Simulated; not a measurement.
# Band edges and screening of M₂COS MXenes

How do lattice constant, gap, band edges against the vacuum and out-of-plane screening change with the metal?

**Method.** Plane waves with PAW datasets (the program's set soft_2), PBE with D3(BJ) or D4 dispersion as listed, spin-polarised where a moment is listed. Cell and atoms are relaxed, then single points with 18 Å of vacuum and a dipole correction give the bands along the symmetry path and the vacuum levels; the slope of the dipole p over the fields up to 0.1 V/Å along the normal (atoms held, so electronic screening alone; stronger fields, where run, are left out of the fit) is quoted as p/(ε₀AE), the thickness of a perfect conductor with the same dipole.

Results:

```tsv
layer	upper / lower face	dispersion	moment (μB a cell)	a (Å)	gap (eV)	ionisation energy (eV)	affinity (eV)	work function (eV)	vacuum step (eV)	outer atoms apart (Å)	equivalent conductor (Å)
Mo2COS MXene	O / S	D3	-	3.14	none	-	-	6.21	+0.96	4.96	6.48
W2COS MXene	O / S	D3	-	3.16	none	-	-	5.76	+0.84	4.95	6.44
Hf2COS MXene	O / S	D3	-	3.33	none	-	-	4.64	−1.34	5.20	6.60
Zr2COS MXene	O / S	D3	-	3.36	none	-	-	4.68	−1.43	5.22	6.65
```

What this shows: The rows are sorted by lattice constant, from 3.14 Å (Mo2COS MXene) to 3.36 Å (Zr2COS MXene). Not one of the 4 layers has a gap over 0.05 eV. The equivalent conductor thickness less the distance between the outer atoms runs from +1.4 to +1.5 Å. The work functions of the gapless layers run from 4.64 eV (Hf2COS MXene) to 6.21 eV (Mo2COS MXene). Layers without a mirror or inversion between their faces carry a dipole and a step between the vacuum levels, largest in Zr2COS MXene, 1.43 eV.

**Limits.** The layers are built from prototypes, and no phonons were run to test their stability; OH-capped layers and open-shell layers run without spin are not listed. Spin-orbit coupling is left out. In the rows with elements from Sb on, spin-orbit coupling can change gaps by tenths of an eV. The terminations sit over the metal atoms of the far layer; the site over carbon or nitrogen, which some of these compounds prefer, was not run. Edges and work functions are for the upper face; the vacuum step is the upper vacuum level less the lower. The table is a selection: not every member that was run is listed.

Measured cost of this study's runs, whether or not they are used above (5 atoms, cutoff 420 eV), on shared hosts:

| run | level | formula | k-mesh | hardware | runs | wall time |
| --- | --- | --- | --- | --- | --- | --- |
| cell relaxation | PBE-D3(BJ) | Mo2CSO | 12×12×1 | 2 threads of AMD EPYC 9R45 (Zen 5) | 1 | 35 s |
| SCF, bands and DOS | PBE-D3(BJ) | Mo2CSO | 18×18×1 | 2 threads of AMD EPYC 9R45 (Zen 5) | 1 | 6.1 s |
| SCF and bands | PBE-D3(BJ) | Mo2CSO | 18×18×1 | 2 threads of AMD EPYC 9R45 (Zen 5) | 2 | 6.6 to 6.8 s each |
| cell relaxation | PBE-D3(BJ) | W2CSO | 12×12×1 | 2 threads of Intel Xeon Platinum 8375C at 2.90GHz (Ice Lake) | 1 | 2.1 min |
| SCF, bands and DOS | PBE-D3(BJ) | W2CSO | 18×18×1 | 2 threads of Intel Xeon Platinum 8375C at 2.90GHz (Ice Lake) | 1 | 18 s |
| SCF and bands | PBE-D3(BJ) | W2CSO | 18×18×1 | 2 threads of Intel Xeon Platinum 8375C at 2.90GHz (Ice Lake) | 2 | 20 to 21 s each |
| cell relaxation | PBE-D3(BJ) | Hf2CSO | 12×12×1 | 2 threads of Arm Neoverse V2 | 1 | 2.5 min |
| SCF, bands and DOS | PBE-D3(BJ) | Hf2CSO | 18×18×1 | 2 threads of Arm Neoverse V2 | 1 | 26 s |
| SCF and bands | PBE-D3(BJ) | Hf2CSO | 18×18×1 | 2 threads of Arm Neoverse V2 | 2 | 29 s each |
| cell relaxation | PBE-D3(BJ) | Zr2CSO | 12×12×1 | 4 threads of Arm Neoverse V2 | 1 | 44 s |
| SCF, bands and DOS | PBE-D3(BJ) | Zr2CSO | 18×18×1 | 4 threads of Arm Neoverse V2 | 2 | 18 to 19 s each |
| SCF and bands | PBE-D3(BJ) | Zr2CSO | 18×18×1 | 4 threads of Arm Neoverse V2 | 3 | 9.6 to 10 s each |
| SCF and bands | PBE, spin-orbit | Zr2CSO | 12×12×1 | 4 threads of Arm Neoverse V2 | 2 | 32 to 38 s each |

[Logs are printed without paths, hosts, clocks, repeated set-up lines and the standing remarks that a program may print on its own settings, such as how far it seeks lower states.]
